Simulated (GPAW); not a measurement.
# Work function of CO/Cu(111) at several levels, part 2 of 2

Aim: the work function of both faces of CO/Cu(111), and its spread over functionals and bases.

GPAW 26.7.0; GPAW, PAW setups; slab in vacuum, relaxation (the session's first sound run).

So far, upper work function (eV): step 2 (relaxation, PBE, GPAW) 6.70; step 5 (self-consistent run: xc = "RPBE") 6.53; step 6 (self-consistent run: xc = "LDA") 7.12; step 7 (self-consistent run: xc = "revPBE") 6.55; step 8 (self-consistent run: xc = "vdW-DF2", GPAW, PAW setups, GPAW) 7.22.

## (9) Real-space grid: mode = "fd"

A real-space grid is a second complete basis, so it checks the plane-wave result.

File run.py:

```python
import json
import numpy as np
from ase import Atoms
from gpaw import GPAW

slab = Atoms(
    ['Cu', 'Cu', 'Cu', 'Cu', 'C', 'O'],
    positions=[
        [0.00000, 0.00000, 8.00000],
        [1.27633, 0.73689, 10.08423],
        [2.55266, 1.47378, 12.19228],
        [-0.00000, -0.00000, 14.33276],
        [2.55266, 1.47378, 15.81320],
        [2.55266, 1.47378, 16.97751]],
    cell=[[2.55266, 0.0, 0.0], [1.27633, 2.21066, 0.0], [0.0, 0.0, 24.88049]],
    pbc=[True, True, False])

slab.calc = GPAW(mode='fd', h=0.18, xc='PBE', kpts={'size': (14, 14, 1), 'gamma': True},
                 occupations={'name': 'fermi-dirac', 'width': 0.1}, nbands='160%',
                 convergence={'density': 1e-05}, maxiter=200,
                 poissonsolver={'dipolelayer': 'xy'},
                 symmetry={'tolerance': 1e-3}, txt='slab.txt')
result = {}
energy = slab.get_potential_energy()
fermi = slab.calc.get_fermi_level()
v = slab.calc.get_electrostatic_potential().mean((0, 1)) - fermi
n = slab.calc.get_pseudo_density().mean((0, 1))
L = slab.cell[2, 2]
z = np.arange(len(v)) * L / len(v)
low, high = slab.positions[:, 2].min(), slab.positions[:, 2].max()
below, above = np.interp([low - 5.8, high + 5.8], z, v)
slopes = [np.interp(x, z, np.gradient(v, z)) for x in (low - 5.8, high + 5.8)]
eps = np.array([[slab.calc.get_eigenvalues(k, s) for k in range(len(slab.calc.get_ibz_k_points()))]
                for s in range(slab.calc.get_number_of_spins())]) - fermi
top, bottom = eps[eps < 0].max(), eps[eps > 0].min()
dipole = slab.get_dipole_moment()[2]
print(f'energy {energy:.4f} eV, Fermi level {fermi:.4f} eV, dipole {dipole:.5f} e A')
print(f'potential 5.8 A off the faces, from the Fermi level: lower {below:.4f} eV, upper {above:.4f} eV')
print(f'slope of the potential there: lower {slopes[0]:.5f}, upper {slopes[1]:.5f} eV/A')
print(f'nearest levels on the mesh: {top:.4f} and {bottom:.4f} eV')
print('magnetic moment', round(slab.get_magnetic_moment(), 3))
result.update(energy=energy, fermi=fermi, dipole=dipole, below=below, above=above, slopes=slopes, edges=[top, bottom],
              z=z.tolist(), v=v.tolist(), n=n.tolist(), positions=slab.positions.tolist(),
              forces=slab.get_forces(apply_constraint=False).tolist(), moments=slab.get_magnetic_moments().tolist())
json.dump(result, open('result.json', 'w'))
```

Launch:

```bash
OMP_NUM_THREADS=1 OPENBLAS_NUM_THREADS=1 python run.py
```

The job ended after 11 min (1 thread of Arm Neoverse V2, shared host; peak memory 0.65 GiB).

Numbers from this step:

* dipole along the normal: -0.06063 e·Å
* levels nearest the Fermi level on the mesh: -0.03756, 0.01160 eV from the Fermi level
* upper work function: 6.753 eV
* lower work function: 4.790 eV

Table of electrostatic potential energy of an electron (without an applied field's), less the Fermi level, planar mean by z:

z (Å), electrostatic potential energy of an electron (without an applied field's), less the Fermi level, planar mean (eV) and a bar from the least value:
```
      0.0        5.8 #############################
      0.5        4.8 ############################
      1.0        4.8 ############################
      1.5        4.8 ############################
      2.0        4.8 ############################
      2.5        4.8 ############################
      3.0        4.8 ############################
      3.5        4.8 ############################
      4.0        4.8 ############################
      4.5        4.8 ############################
      5.0        4.8 ############################
      5.5        4.7 ############################
      6.0        4.5 ###########################
      6.5        3.9 ###########################
      7.0        1.5 ########################
      7.5       -7.0 ##############
      8.0      -18.9 
      8.5       -7.1 ##############
      9.0        0.0 ######################
      9.5       -5.1 ################
     10.0      -18.4 #
     10.5       -9.7 ###########
     11.0       -0.3 ######################
     11.5       -2.9 ###################
     12.0      -16.4 ###
     12.5      -13.1 #######
     13.0       -1.2 #####################
     13.5       -1.3 #####################
     14.0      -13.2 #######
     14.5      -18.2 #
     15.0       -5.4 ################
     15.5       -9.3 ###########
     16.0      -13.0 #######
     16.5       -3.3 ##################
     17.0      -13.2 #######
     17.5        2.4 #########################
     18.0        6.2 #############################
     18.5        6.7 ##############################
     19.0        6.7 ##############################
     19.5        6.8 ##############################
     20.0        6.8 ##############################
     20.5        6.8 ##############################
     21.0        6.8 ##############################
     21.5        6.8 ##############################
     22.0        6.8 ##############################
     22.5        6.8 ##############################
     23.0        6.8 ##############################
     23.5        6.8 ##############################
     24.0        6.8 ##############################
     24.5        6.8 ##############################
```

The upper face's work function is 6.753 eV, against 6.704 eV in the first plane-wave PBE run at this geometry.

## (10) Atomic orbitals: mode = "lcao"

Atom-centred orbitals end a few angstrom from the surface, which tests how much the density's tail matters.

run.py: that of step 9 with these lines changed.

```diff
@@ -17,4 +17,4 @@
 
-slab.calc = GPAW(mode='fd', h=0.18, xc='PBE', kpts={'size': (14, 14, 1), 'gamma': True},
-                 occupations={'name': 'fermi-dirac', 'width': 0.1}, nbands='160%',
+slab.calc = GPAW(mode='lcao', basis='dzp', h=0.18, xc='PBE', kpts={'size': (14, 14, 1), 'gamma': True},
+                 occupations={'name': 'fermi-dirac', 'width': 0.1}, nbands='120%',
                  convergence={'density': 1e-05}, maxiter=200,
```

Run time: 2.9 min. Hardware: 1 thread; peak memory 0.26 GiB.

Numbers from this step:

| Item | Value |
| --- | --- |
| dipole along the normal | -0.05965 e·Å |
| levels nearest the Fermi level on the mesh | -0.04309, 0.02723 eV from the Fermi level |
| upper work function | 6.302 eV |
| lower work function | 4.370 eV |

The electrostatic potential energy of an electron (without an applied field's), less the Fermi level, planar mean oscillates, so the rows of the table below give means over windows of 2 Å about each position, cut where the curve ends. Its maxima inside the range that stand out by 2 % of the span (Å: eV): 9.1: -0.260, 11.1: -0.0769, 13.2: -0.0241, 15.2: -4.26, 16.4: -3.04. Its minima: 8.0: -19.0, 10.0: -19.0, 12.2: -19.1, 14.3: -20.1, 15.8: -17.0, 17.0: -13.7.

The electrostatic potential energy of an electron (without an applied field's), less the Fermi level, planar mean by z; means over each step:

```csv
z (Å),"electrostatic potential energy of an electron (without an applied field's), less the Fermi level, planar mean (eV)"
1.00,4.39
3.00,4.37
5.00,4.34
7.00,-2.42
9.00,-7.73
11.00,-7.54
13.00,-7.62
15.00,-12.3
17.00,-3.91
19.00,6.27
21.00,6.30
23.00,6.30
```

The upper face's work function is 6.302 eV, against 6.704 eV in the first plane-wave PBE run at this geometry.

## (11) Cost and result by level

Times are for 1 thread of Arm Neoverse V2, shared host. The series side by side:

```csv
no.,run,upper work function (eV),lower work function (eV),time,memory (GiB)
1,pw,6.704,4.800,3.3 min,0.25
2,optPBE vdW,6.952,4.940,3.4 min,0.39
3,RPBE,6.534,4.627,3.2 min,0.25
4,LDA,7.116,5.161,3.6 min,0.25
5,revPBE,6.547,4.652,3 min,0.25
6,vdW DF2,7.222,5.142,11 min,0.4
7,fd,6.753,4.790,11 min,0.65
8,lcao,6.302,4.370,2.9 min,0.26
```

## (12) Side by side

Results and costs are gathered.

This step: comparison of work functions, dipole and cost (GPAW 26.7.0).

Ladder, by row:

```csv
step,code,"work function, upper (eV)","work function, lower (eV)",dipole (e Å),wall time (s),peak memory (GiB),threads
pw,GPAW,6.704,4.8,-0.05966,198,0.25,1
optPBE-vdW,GPAW,6.952,4.94,-0.06304,204,0.39,1
RPBE,GPAW,6.534,4.627,-0.05974,192,0.25,1
LDA,GPAW,7.116,5.161,-0.06129,215.1,0.25,1
revPBE,GPAW,6.547,4.652,-0.05937,180.6,0.25,1
vdW-DF2,GPAW,7.222,5.142,-0.06513,677.5,0.4,1
fd,GPAW,6.753,4.79,-0.06063,656.1,0.65,1
lcao,GPAW,6.302,4.37,-0.05965,175.1,0.26,1
```

## (13) A changed run

One more run, with changed settings.

This step: GPAW, PAW setups; slab in vacuum (GPAW 26.7.0).

run.py: that of step 10 with these lines changed.

```diff
@@ -3,3 +3,3 @@
 from ase import Atoms
-from gpaw import GPAW
+from gpaw import GPAW, PW
 
@@ -17,5 +17,5 @@
 
-slab.calc = GPAW(mode='lcao', basis='dzp', h=0.18, xc='PBE', kpts={'size': (14, 14, 1), 'gamma': True},
-                 occupations={'name': 'fermi-dirac', 'width': 0.1}, nbands='120%',
-                 convergence={'density': 1e-05}, maxiter=200,
+slab.calc = GPAW(mode=PW(500), xc='PBE', kpts={'size': (14, 14, 1), 'gamma': True},
+                 occupations={'name': 'fermi-dirac', 'width': 0.1}, nbands='160%',
+                 convergence={'density': 1e-05}, maxiter=100,
                  poissonsolver={'dipolelayer': 'xy'},
@@ -30,4 +30,4 @@
 low, high = slab.positions[:, 2].min(), slab.positions[:, 2].max()
-below, above = np.interp([low - 5.8, high + 5.8], z, v)
-slopes = [np.interp(x, z, np.gradient(v, z)) for x in (low - 5.8, high + 5.8)]
+below, above = np.interp([low - 1.0, high + 1.0], z, v)
+slopes = [np.interp(x, z, np.gradient(v, z)) for x in (low - 1.0, high + 1.0)]
 eps = np.array([[slab.calc.get_eigenvalues(k, s) for k in range(len(slab.calc.get_ibz_k_points()))]
@@ -37,3 +37,3 @@
 print(f'energy {energy:.4f} eV, Fermi level {fermi:.4f} eV, dipole {dipole:.5f} e A')
-print(f'potential 5.8 A off the faces, from the Fermi level: lower {below:.4f} eV, upper {above:.4f} eV')
+print(f'potential 1.0 A off the faces, from the Fermi level: lower {below:.4f} eV, upper {above:.4f} eV')
 print(f'slope of the potential there: lower {slopes[0]:.5f}, upper {slopes[1]:.5f} eV/A')
```

The job ended after 3.3 min (1 thread; peak memory 0.25 GiB).

The run finished. A setting was moved off its sound value on purpose, so it serves as a test and not as the result.

The fault put into the input: the potential probed 1 A off the face (probe = 1.0).

## (14) What came out

```
work function, upper and lower face : 6.704 and 4.800 eV
dipole along the normal             : -0.0597 e Å
```

**Reading.** With plane waves and PBE the work function is 6.70 eV on the upper face and 4.80 eV on the lower. The two faces differ by 1.9 eV, the step that the slab's dipole makes (e p/(ε0 A) gives 1.9 eV), so the dipole layer is needed. Over the sound runs of the table the upper face's work function spans 6.302 (lcao) to 7.222 eV (vdW-DF2). Atomic orbitals miss the plane-wave value by -0.40 eV, since they describe the tail of the density in the vacuum poorly. The cell of 5.64 Å² holds one CO, started on one chosen site; other sites and coverages weren't tried. The in-plane lattice was kept as typed, which isn't the functional's own and leaves some strain; spin-orbit coupling and temperature are left out.

[Logs are printed without paths, hosts, clocks, repeated set-up lines and the standing remarks that a program may print on its own settings, such as how far it seeks lower states.]

[Hosts, paths, dates, database ids (printed as entryN), source tags and the programs' standing remarks are cut or masked in the printed files.]
